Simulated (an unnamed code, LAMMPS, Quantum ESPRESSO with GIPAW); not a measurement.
# Zr2Si10Ca2O26: from melt to NMR spectrum

Wanted: shieldings and quadrupolar couplings for each kind of site. The system is a zirconosilicate glass of 40 atoms, Zr2Si10Ca2O26.

## 1. Making the glass

A glass has no crystal structure to start from, so one is made by melting and cooling.

10 SiO2, 2 ZrO2 and 2 CaO are placed at random in a cube, melted at 3000 K and cooled at 10 K/ps under a pair potential with partial charges, then annealed from 600 K and put through a short minimisation. The parameters are a working set for making starting structures, not a validated force field for this composition.

Input file glass.data:

```
glass

40 atoms
4 atom types

0 8.3300 xlo xhi
0 8.3300 ylo yhi
0 8.3300 zlo zhi

Masses

1 28.085 # Si
2 91.224 # Zr
3 40.078 # Ca
4 15.999 # O

Atoms # charge

1 1 2.4000 7.0495 4.9629 6.1609
2 1 2.4000 6.3431 7.4522 4.5841
3 1 2.4000 7.8035 6.1139 4.1623
4 1 2.4000 0.9328 6.6406 6.9139
5 1 2.4000 0.9804 5.2851 4.6072
6 1 2.4000 4.9999 0.1978 0.9862
7 1 2.4000 3.4443 0.3586 4.0145
8 1 2.4000 5.2555 2.8691 3.4928
9 1 2.4000 0.0747 3.9522 2.3091
10 1 2.4000 7.5579 0.7614 6.0931
11 2 2.4000 2.0124 3.6505 6.7093
12 2 2.4000 1.9726 4.5402 1.6128
13 3 1.2000 8.0818 6.7602 2.1679
14 3 1.2000 3.9823 1.5120 1.8447
15 4 -1.2000 8.1180 5.9012 0.4685
16 4 -1.2000 3.9956 6.6135 2.6146
17 4 -1.2000 6.7237 3.8048 7.9477
18 4 -1.2000 4.2444 4.3743 5.3229
19 4 -1.2000 4.7909 3.1197 1.2977
20 4 -1.2000 2.5598 6.0854 7.7183
21 4 -1.2000 8.0548 1.0088 2.2155
22 4 -1.2000 2.3466 7.4499 5.0194
23 4 -1.2000 3.6936 1.5349 7.2463
24 4 -1.2000 8.0752 1.9623 0.3548
[... 13 lines left out ...]
38 4 -1.2000 2.2508 6.5365 2.0799
39 4 -1.2000 1.0916 0.3604 4.7640
40 4 -1.2000 3.2735 2.9887 0.1596
```

Input file in.glass:

```
units metal
atom_style charge
boundary p p p
read_data glass.data
pair_style hybrid/overlay coul/dsf 0.25 8.0 pedone 5.5
pair_coeff * * coul/dsf
pair_coeff 1 1 pedone 0 1 1 20 # Si-Si
pair_coeff 1 2 pedone 0 1 1 20 # Si-Zr
pair_coeff 1 3 pedone 0 1 1 20 # Si-Ca
pair_coeff 1 4 pedone 0.340554 2.0067 2.1 1 # Si-O
pair_coeff 2 2 pedone 0 1 1 20 # Zr-Zr
pair_coeff 2 3 pedone 0 1 1 20 # Zr-Ca
pair_coeff 2 4 pedone 0.206237 2.479675 2.436997 1 # Zr-O
pair_coeff 3 3 pedone 0 1 1 20 # Ca-Ca
pair_coeff 3 4 pedone 0.030211 2.241334 2.923245 5 # Ca-O
pair_coeff 4 4 pedone 0.042395 1.379316 3.618701 22 # O-O
neigh_modify every 1 delay 0 check yes one 4000
minimize 1e-6 1e-6 300 3000
reset_timestep 0
timestep 0.001
velocity all create 3000 4098 mom yes rot yes
thermo_style custom step temp pe press vol density
thermo 5000
fix 1 all nvt temp 3000 3000 0.1
run 20000
unfix 1
timestep 0.002
thermo 11250
dump 1 all custom 27000 quench.dump id type xs ys zs
dump_modify 1 sort id
fix 2 all nvt temp 3000 300 0.1
run 135000
unfix 2
undump 1
thermo 2500
fix 3 all npt temp 600 300 0.1 iso 1.0 1.0 1.0
run 15000
unfix 3
fix 4 all box/relax iso 0.0
minimize 1e-10 1e-8 2000 20000
write_dump all custom final.dump id type xs ys zs modify sort id
```

Launch:

```console
$ lmp -in in.glass -log none -nocite
```

Numbers of over 12 decimals in the logs are rounded to 6 here.

Output:

```text
LAMMPS
  orthogonal box = (0 0 0) to (8.33 8.33 8.33)
  40 atoms
   Step          Temp          E_pair         E_mol          TotEng         Press
         0   0             -136.43931      0             -136.43931      490173.17
        83   0             -646.03653      0             -646.03653     -19984.84
Loop on 1 procs for 83 steps with 40 atoms
Minimization stats:
  Stopping criterion = linesearch alpha is zero
  Energy initial, next-to-last, final =
     -136.439312411316  -646.036530014188  -646.036530014188
   Step          Temp          PotEng         Press          Volume        Density
         0   3000          -646.03653      7962.1215      578.00954      2.7562997
      5000   2899.7845     -635.53719      26704.227      578.00954      2.7562997
     10000   2932.0948     -635.31639      21847.533      578.00954      2.7562997
     15000   2502.778      -638.01876      41815.999      578.00954      2.7562997
     20000   3155.6504     -633.91706     -38488.073      578.00954      2.7562997
Loop on 1 procs for 20000 steps with 40 atoms
   Step          Temp          PotEng         Press          Volume        Density
     20000   3155.6504     -633.91706     -38488.073      578.00954      2.7562997
     22500   2506.8943     -633.02635     -4019.7467      578.00954      2.7562997
     33750   2896.5372     -636.24674      6391.0556      578.00954      2.7562997
     45000   2321.1105     -638.70196     -516.61801      578.00954      2.7562997
     56250   2047.2796     -638.33089      25254.719      578.00954      2.7562997
     67500   2222.7096     -641.75646     -63514.016      578.00954      2.7562997
     78750   1641.365      -644.22442      7093.3353      578.00954      2.7562997
     90000   1396.3941     -644.60037     -20264.239      578.00954      2.7562997
    101250   1389.4761     -645.00511     -22731.153      578.00954      2.7562997
    112500   921.52837     -648.4355      -10671.28       578.00954      2.7562997
    123750   1003.7303     -649.18995     -22884.065      578.00954      2.7562997
    135000   834.16158     -648.88837     -30918.484      578.00954      2.7562997
    146250   409.22979     -651.07021     -15879.824      578.00954      2.7562997
    155000   303.88232     -651.35424     -21384.359      578.00954      2.7562997
Loop on 1 procs for 135000 steps with 40 atoms
   Step          Temp          PotEng         Press          Volume        Density
    155000   303.88232     -651.35424     -21384.359      578.00954      2.7562997
    157500   469.36505     -650.33308      15238.429      551.14502      2.8906503
    160000   472.58771     -650.71242     -6408.9652      560.88275      2.8404645
    162500   500.10724     -651.48275      2407.9115      557.67561      2.8567997
    165000   357.29761     -651.28156     -16739.203      567.91373      2.8052985
    167500   286.9232      -651.47166      14134.726      541.70817      2.941007
    170000   245.25541     -652.17592     -9136.7745      555.65026      2.8672128
Loop on 1 procs for 15000 steps with 40 atoms
WARNING: Energy due to 1 extra global DOFs will be included in minimizer energies
   Step          Temp          PotEng         Press          Volume        Density
    170000   245.25541     -652.17592     -9136.7745      555.65026      2.8672128
    170150   245.25541     -653.31744      2447.242       551.77911      2.8873285
Loop on 1 procs for 150 steps with 40 atoms
Minimization stats:
  Stopping criterion = linesearch alpha is zero
  Energy initial, next-to-last, final =
     -652.175918805139  -653.317443634498  -653.317443634498
```

## 2. DFT relaxation

Shieldings move by ppm for hundredths of an ångström, so the atoms must first be relaxed by DFT. Cell and atoms are free.

This step: DFT, PBEsol, plane waves, PAW, scalar-relativistic, relaxation; PAW set soft_1 (unnamed code).

Input file input.yaml:

```yaml
crystal:
  lattice:
    - [8.2020375358, 0.0, 0.0]
    - [0.0, 8.2020375358, 0.0]
    - [0.0, 0.0, 8.2020375358]
  atoms:
    - { symbol: Zr, position: [0.232063, 0.028014, 0.160641] }
    - { symbol: Zr, position: [0.581473, 0.494892, 0.591791] }
    - { symbol: Si, position: [0.22011, 0.382885, 0.412585] }
    - { symbol: Si, position: [0.537994, 0.029245, 0.850991] }
    - { symbol: Si, position: [0.527556, 0.90662, 0.473323] }
    - { symbol: Si, position: [0.902092, 0.901155, 0.440884] }
    - { symbol: Si, position: [0.117813, 0.695284, 0.230268] }
    - { symbol: Si, position: [0.869872, 0.181804, 0.984925] }
    - { symbol: Si, position: [0.775811, 0.508084, 0.194749] }
    - { symbol: Si, position: [0.588001, 0.653989, 0.91535] }
    - { symbol: Si, position: [0.927867, 0.692818, 0.755075] }
    - { symbol: Si, position: [0.919956, 0.24289, 0.620269] }
    - { symbol: Ca, position: [0.255029, 0.781707, 0.809173] }
    - { symbol: Ca, position: [0.242303, 0.345618, 0.820412] }
    - { symbol: O, position: [0.522182, 0.017863, 0.651259] }
    - { symbol: O, position: [0.368888, 0.097116, 0.939178] }
    - { symbol: O, position: [0.742514, 0.310035, 0.633118] }
    - { symbol: O, position: [0.742867, 0.625597, 0.784643] }
    - { symbol: O, position: [0.498951, 0.729883, 0.55241] }
    - { symbol: O, position: [0.054827, 0.869617, 0.317403] }
    - { symbol: O, position: [0.804636, 0.341317, 0.091238] }
    - { symbol: O, position: [0.463876, 0.529958, 0.831952] }
    - { symbol: O, position: [0.701443, 0.0977, 0.92383] }
    - { symbol: O, position: [0.928983, 0.067498, 0.535427] }
    - { symbol: O, position: [0.229132, 0.774824, 0.093576] }
    - { symbol: O, position: [0.23581, 0.25606, 0.269769] }
    - { symbol: O, position: [0.365845, 0.375098, 0.541394] }
    - { symbol: O, position: [0.70198, 0.493308, 0.369216] }
    - { symbol: O, position: [0.972713, 0.230871, 0.814369] }
    - { symbol: O, position: [0.212873, 0.56698, 0.339009] }
    - { symbol: O, position: [0.398364, 0.957488, 0.342107] }
    - { symbol: O, position: [0.06965, 0.570936, 0.791774] }
    - { symbol: O, position: [0.948201, 0.606587, 0.192479] }
    - { symbol: O, position: [0.926975, 0.748638, 0.564907] }
    - { symbol: O, position: [0.99906, 0.099072, 0.094373] }
    - { symbol: O, position: [0.650194, 0.611951, 0.08606] }
    - { symbol: O, position: [0.054359, 0.345322, 0.518049] }
    - { symbol: O, position: [0.964134, 0.85043, 0.852369] }
    - { symbol: O, position: [0.711463, 0.904256, 0.396372] }
    - { symbol: O, position: [0.528439, 0.835894, 0.89802] }
  symmetry: { detect: false }
kpoints:
  mp_grid: { grid: [2, 2, 2] }
scf:
  occupations: { method: fermi_dirac, width: 0.05 }
hamiltonian:
  xc: pbesol
  pseudopotentials: { kind: paw, paw: { folder: soft_1 }, xc_functional: pbe }
output:
  forces: true
  stress: true
relax:
  f_tol: 0.04
  max_steps: 160
  escape_saddle: false
  cell: { stress_tol: 0.4, fix: [] }
```

Launch:

```console
$ dft run input.yaml --threads 4 --pin off --max-ram 14336MiB --backend cpu --events-out ev --progress --plain --runs-dir out
```

Output:

```text
Engine: dft, aarch64-unknown-linux-gnu
Pseudopotentials: kind: paw
Pseudopotential: Zr, paw, valence charge 12, recommended cutoff 420 eV (normal), soft_1/Zr.paw
Pseudopotential: Si, paw, valence charge 4, recommended cutoff 420 eV (normal), soft_1/Si.paw
Pseudopotential: Ca, paw, valence charge 10, recommended cutoff 420 eV (normal), soft_1/Ca.paw
Pseudopotential: O, paw, valence charge 6, recommended cutoff 420 eV (normal), soft_1/O.paw
Functional definition: PBEsol
  exchange = pbesol_x
  correlation = pbesol_c
Crystal: 40 atoms, lattice volume = 551.779 Å³
Basis set: ecut = 420 eV, 10827 PW (Γ), exchange–correlation on 120×120×120 points (8 copies of the dense FFT grid, shifted against one another)
Bands: 160, of which v1, the nominal top of the filled ones, is band 120 counted from 1 (119 counted from 0)
Symmetry: 1 space group operations
k-points: 8
Non-local potential: Zr, projectors of the file, l = 0: 3, l = 1: 2, l = 2: 2, l = 3: 1
Non-local potential: Si, projectors of the file, l = 0: 2, l = 1: 2, l = 2: 1
Non-local potential: Ca, projectors of the file, l = 0: 3, l = 1: 2, l = 2: 2
Non-local potential: O, projectors of the file, l = 0: 2, l = 1: 2, l = 2: 1
PAW form: soft (Blöchl's): semilocal exchange-correlation on the pseudo side does not see the compensation charge
PAW frozen core: Zr, regenerated for the run's functional, and the local potential with it (the file was generated under x = pbe(κ = 0.804, μ = 0.219515), c = pbe(β = 0.066725))
PAW frozen core: Si, regenerated for the run's functional, and the local potential with it (the file was generated under x = pbe(κ = 0.804, μ = 0.219515), c = pbe(β = 0.066725))
PAW frozen core: Ca, regenerated for the run's functional, and the local potential with it (the file was generated under x = pbe(κ = 0.804, μ = 0.219515), c = pbe(β = 0.066725))
PAW frozen core: O, regenerated for the run's functional, and the local potential with it (the file was generated under x = pbe(κ = 0.804, μ = 0.219515), c = pbe(β = 0.066725))
PAW one-centre angular grid: Zr, 590 points (default); XC on 64 Gauss nodes
PAW one-centre angular grid: Si, 110 points (default); XC on 64 Gauss nodes
PAW one-centre angular grid: Ca, 110 points (default); XC on 64 Gauss nodes
PAW one-centre angular grid: O, 110 points (default); XC on 64 Gauss nodes
Initial density: superposition of atomic densities (chi_scale 0.1, normalization cell, long waves kept (reshape's long-wave potential 0.74 eV rms))
Initial wavefunctions: pseudopotential atomic-orbital guess
Functional: x = pbesol(κ = 0.804, μ = 0.123457), c = pbesol(β = 0.046)
SCF iter   1: F=—  HF=-32709.946789 eV  |F-HF|=—  |Δ(HF+E_count)|=         —  Δρ=9.12e-2  dr2=6.58e1  ethr=3.10e-3  ⟨swp⟩=10.2  Hψ=6688  notcnv=0  defer=142
preconditioner: auto → Resta (q_TF=auto, 2.375 Å⁻¹)  ε∞=4.0  [insulator: Δε(μ)=1.296 eV  Ē_g=13.111 eV  σ=0.050 eV  W_gap=1.00  n_scr=122 (ndim 8)  ℏωp=22.8 eV  f_vac=0.057  D(μ)=0.00/eV (n_scr^D=0)  ε∞_Penn≈4.0]
SCF iter   2: F=—  HF=-32692.400541 eV  |F-HF|=—  |Δ(HF+E_count)|=    1.75e1  Δρ=3.87e-2  dr2=1.32e1  ethr=3.10e-3  ⟨swp⟩=3.1  Hψ=2640  notcnv=0  defer=209
SCF iter   3: F=—  HF=-32688.989171 eV  |F-HF|=—  |Δ(HF+E_count)|=    3.41e0  Δρ=1.55e-2  dr2=2.23e0  ethr=3.10e-3  ⟨swp⟩=3.5  Hψ=3661  notcnv=0  defer=265
SCF iter   4: F=—  HF=-32688.510072 eV  |F-HF|=—  |Δ(HF+E_count)|=   4.79e-1  Δρ=6.62e-3  dr2=2.74e-1  ethr=9.28e-4  ⟨swp⟩=3.8  Hψ=1806  notcnv=0  defer=265
SCF iter   5: F=—  HF=-32688.523313 eV  |F-HF|=—  |Δ(HF+E_count)|=   1.32e-2  Δρ=3.39e-3  dr2=6.42e-2  ethr=1.14e-4  ⟨swp⟩=2.6  Hψ=2208  notcnv=0  defer=263
SCF iter   6: F=—  HF=-32688.531025 eV  |F-HF|=—  |Δ(HF+E_count)|=   7.71e-3  Δρ=1.24e-3  dr2=1.11e-2  ethr=2.67e-5  ⟨swp⟩=2.2  Hψ=1764  notcnv=0  defer=263
[...]
Internal energy: -32691.298077 eV  (E = F + TS)
E sigma→0 (E₀):  -32691.298077 eV
Fermi energy:    6.339377 eV
--- Per-component energies (eV) ---
  E_band       = -1399.004852
  E_kinetic    = 6024.846690
  E_local      = -16847.783366  (includes V_loc(G=0)·N_el)
  E_nonlocal   = 1920.036111
  E_hartree    = 6271.884357
  E_xc         = -2974.266184
  E_vxc        = -3538.691514  (∫ρ·V_xc dr)
  E_paw        = -16584.422477  (= ΣΔE_a)
  E_vpaw       = -1501.202533  (= ΣTr[D̂ρ^β])
  E_aug_tail   = 0.021052  (compensation charges beyond the density's cutoff)
  E_ewald      = -10503.416383
  E_core_change = 1.802124  (= ΣΔE_core)
  E_smearing   = -0.000000  (= −TS)
  E_closure    = -0.000000  (closes the sum)
  Σ components = -32691.298077   (vs F -32691.298077, Δ=0.00e0)
--- Forces (eV/Å), atoms counted from 1 ---
  atom   1  Zr    -0.01705538     0.00866670    -0.00480099
  atom   2  Zr     0.00676026     0.03257043    -0.02067707
  atom   3  Si    -0.00085744     0.01715471    -0.00950308
  atom   4  Si     0.00512245    -0.01203730    -0.00476764
  atom   5  Si    -0.01407611    -0.01701912     0.02452120
  atom   6  Si    -0.00344189    -0.00965236    -0.01389472
  atom   7  Si    -0.01161738    -0.01996515     0.01079441
  atom   8  Si     0.00770584    -0.00219699    -0.00516340
  atom   9  Si     0.00421955     0.01830134    -0.00789563
  atom  10  Si    -0.00203248    -0.02066618     0.00766910
  atom  11  Si     0.01206192    -0.00885588     0.00781434
  atom  12  Si     0.01021158     0.01154979     0.01274212
  atom  13  Ca     0.00177503    -0.02054084    -0.02187563
  atom  14  Ca    -0.00075816    -0.00590537     0.00499787
[...]
atom  36  O     -0.00351173     0.00036984     0.00190685
  atom  37  O     -0.00754542    -0.00933253     0.00761687
  atom  38  O     -0.01299072     0.00599047    -0.00293748
  atom  39  O      0.01008836    -0.00865554    -0.00235995
  atom  40  O     -0.00224076     0.00735626     0.00027075
  max |Σ_I F_I| component: 5.11e-5 eV/Å
--- Stress (GPa, compression-positive) ---
       -0.113962       0.052119       0.111233
        0.052121       0.137111      -0.040395
        0.111236      -0.040394       0.128045
  P = ⅓ Tr σ = 0.0504 GPa (0.504 kbar)
--- Relaxed structure (12 steps of the walk, 12 accepted, 1 SCFs on fresh bases) ---
  F+E_penalty+E_count = -32691.29807668 eV   max|allowed force component| = 3.257e-2 eV/Å   (the final SCF, on the basis selected at the relaxed cell)
  cell:  # Å, volume = 544.9113 Å³
    - [7.860669, 0.167386, 0.231184]
    - [0.167386, 8.348480, -0.082343]
    - [0.231184, -0.082343, 8.314715]
  atoms:
    - { symbol: Zr, position: [0.230179, 0.037553, 0.182736] }
    - { symbol: Zr, position: [0.604908, 0.514374, 0.570542] }
    - { symbol: Si, position: [0.229720, 0.390538, 0.407019] }
    - { symbol: Si, position: [0.535595, 0.017721, 0.864772] }
    - { symbol: Si, position: [0.501354, 0.921911, 0.501354] }
    - { symbol: Si, position: [0.877764, 0.897005, 0.462559] }
    - { symbol: Si, position: [0.106976, 0.695085, 0.221771] }
    - { symbol: Si, position: [0.877733, 0.175304, 0.979570] }
    - { symbol: Si, position: [0.783763, 0.505449, 0.173015] }
    - { symbol: Si, position: [0.592242, 0.637503, 0.916530] }
    - { symbol: Si, position: [0.938018, 0.692976, 0.745018] }
    - { symbol: Si, position: [0.926992, 0.232337, 0.627529] }
    - { symbol: Ca, position: [0.256174, 0.778561, 0.822828] }
    - { symbol: Ca, position: [0.254833, 0.352764, 0.780542] }
    - { symbol: O, position: [0.491172, 0.034536, 0.673886] }
    - { symbol: O, position: [0.364617, 0.087436, 0.967914] }
    - { symbol: O, position: [0.741399, 0.315357, 0.627778] }
    - { symbol: O, position: [0.762301, 0.595321, 0.798722] }
    - { symbol: O, position: [0.484838, 0.739868, 0.565666] }
    - { symbol: O, position: [0.024563, 0.860082, 0.317271] }
    - { symbol: O, position: [0.804510, 0.335647, 0.077874] }
    - { symbol: O, position: [0.453685, 0.534552, 0.828316] }
    - { symbol: O, position: [0.707734, 0.094455, 0.916546] }
    - { symbol: O, position: [0.944140, 0.051626, 0.553964] }
    - { symbol: O, position: [0.240554, 0.781832, 0.100735] }
    - { symbol: O, position: [0.247189, 0.268017, 0.255335] }
    - { symbol: O, position: [0.393231, 0.397253, 0.521738] }
    - { symbol: O, position: [0.731068, 0.496711, 0.360995] }
[...]
- { symbol: O, position: [0.622784, 0.604853, 0.101330] }
    - { symbol: O, position: [0.081696, 0.326298, 0.536225] }
    - { symbol: O, position: [0.982195, 0.854696, 0.831643] }
    - { symbol: O, position: [0.688189, 0.939191, 0.404866] }
    - { symbol: O, position: [0.540938, 0.826954, 0.901654] }
[key lines of the parts left out:]
SCF converged after 4 iterations
Free energy (F): -32691.298077 eV
```

It took 3.1 min on 4 threads of Arm Neoverse V1, shared host; peak memory 2.1 GiB.

Relaxation path:

```csv
step,energy less that of the first step (eV),largest force component (eV/Å),pressure (GPa),volume (Å³)
1,0.0000,2.6552,1.87,551.78
2,-1.6793,1.7059,2.88,540.81
3,-2.1998,1.1469,0.50,547.00
4,-2.4369,0.5039,0.34,545.94
5,-2.5335,0.2960,-0.38,546.34
6,-2.6092,0.4479,0.04,545.82
7,-2.6612,0.2710,0.10,544.58
8,-2.6920,0.3347,-0.17,543.78
9,-2.7110,0.1593,-0.06,543.99
10,-2.7220,0.1289,0.20,545.51
11,-2.7307,0.0603,-0.16,545.80
12,-2.7359,0.0326,0.00,544.91
13*,-2.7552,0.0326,0.05,544.91
```

Relaxation steps marked * repeat the geometry before them on a plane-wave basis chosen anew for their cell, so energy and pressure can jump there.

```csv
cell as run,before,after,change
a (Å),8.202,7.866,-4.1 %
b (Å),8.202,8.351,+1.8 %
c (Å),8.202,8.318,+1.4 %
α (°),90.00,91.10,+1.2 %
β (°),90.00,86.74,-3.6 %
γ (°),90.00,87.65,-2.6 %
volume (Å³/atom),13.79,13.62,-1.2 %
```

The atoms that moved most (Å, as changes of fractional coordinates times the final cell):

```csv
atom,dx,dy,dz,length
O31,-0.310,0.162,0.328,0.480
O33,0.062,-0.033,-0.472,0.477
O34,-0.437,-0.159,-0.042,0.467
O32,0.246,0.016,-0.344,0.423
Ca14,0.090,0.065,-0.329,0.348
O39,-0.175,0.287,0.062,0.342
O27,0.214,0.191,-0.159,0.328
O15,-0.236,0.132,0.180,0.324
```

Final coordinates:

```xyz
40
Lattice="7.8607 0.1674 0.2312 0.1674 8.3485 -0.0823 0.2312 -0.0823 8.3147" Properties=species:S:1:pos:R:3 pbc="T T T"
Zr    1.8579    0.3370    1.5695
Zr    4.9730    4.3485    4.8414
Si    1.9652    3.2653    3.4052
Si    4.4130    0.1664    7.3127
Si    4.2112    7.7392    4.2086
Si    7.1569    7.5975    3.9751
Si    1.0085    5.8025    1.8115
Si    7.1554    1.5298    8.3333
Si    6.2855    4.3367    1.5781
Si    4.9740    5.3458    7.7051
Si    7.6617    5.8810    6.3544
Si    7.4707    2.0432    5.4129
Ca    2.3342    6.4749    6.8367
Ca    2.2427    2.9234    6.5198
O     4.0225    0.3151    5.7139
O     3.1045    0.7113    8.1250
O     6.0258    2.7052    5.3652
O     6.2765    5.0319    6.7684
O     4.0658    6.2113    4.7545
O     0.4104    7.1584    2.5729
O     6.3982    2.9304    0.8058
O     3.8472    4.4704    6.9481
O     5.7910    0.8315    7.7767
O     7.5583    0.5434    4.8201
O     2.0451    6.5591    0.8288
O     2.0470    2.2579    2.1581
O     3.2782    3.3393    4.3963
O     5.9133    4.2394    3.1297
O     8.0184    1.9924    6.9858
O     1.6628    4.7865    2.8962
O     3.0603    8.1941    3.1860
O     1.0717    4.7290    6.2082
O     7.6620    5.1740    1.2979
O     7.1053    6.1998    4.8076
O     7.9261    0.8554    1.0058
O     5.0202    5.1455    0.9367
O     0.8208    2.6936    4.4506
O     8.0560    7.2313    7.0716
O     5.6604    7.9227    3.4481
O     4.5990    6.9201    7.5540
```

(Part 1 of 3 ends here.)

[Banner, clock, file and message-heading lines were taken out of the pw.x and gipaw.x logs.]

[Logs are printed without paths, hosts, clocks, repeated set-up lines and the standing remarks that a program may print on its own settings, such as how far it seeks lower states.]

[Hosts, paths, dates, database ids (printed as entryN), source tags and the programs' standing remarks are cut or masked in the printed files.]

[Where a shifted k mesh is named, it is that of the shielding runs; field gradients and relaxations by the unnamed code can have run on the unshifted mesh.]

[This study's Quantum ESPRESSO runs used a patched development version (8.0dev).]
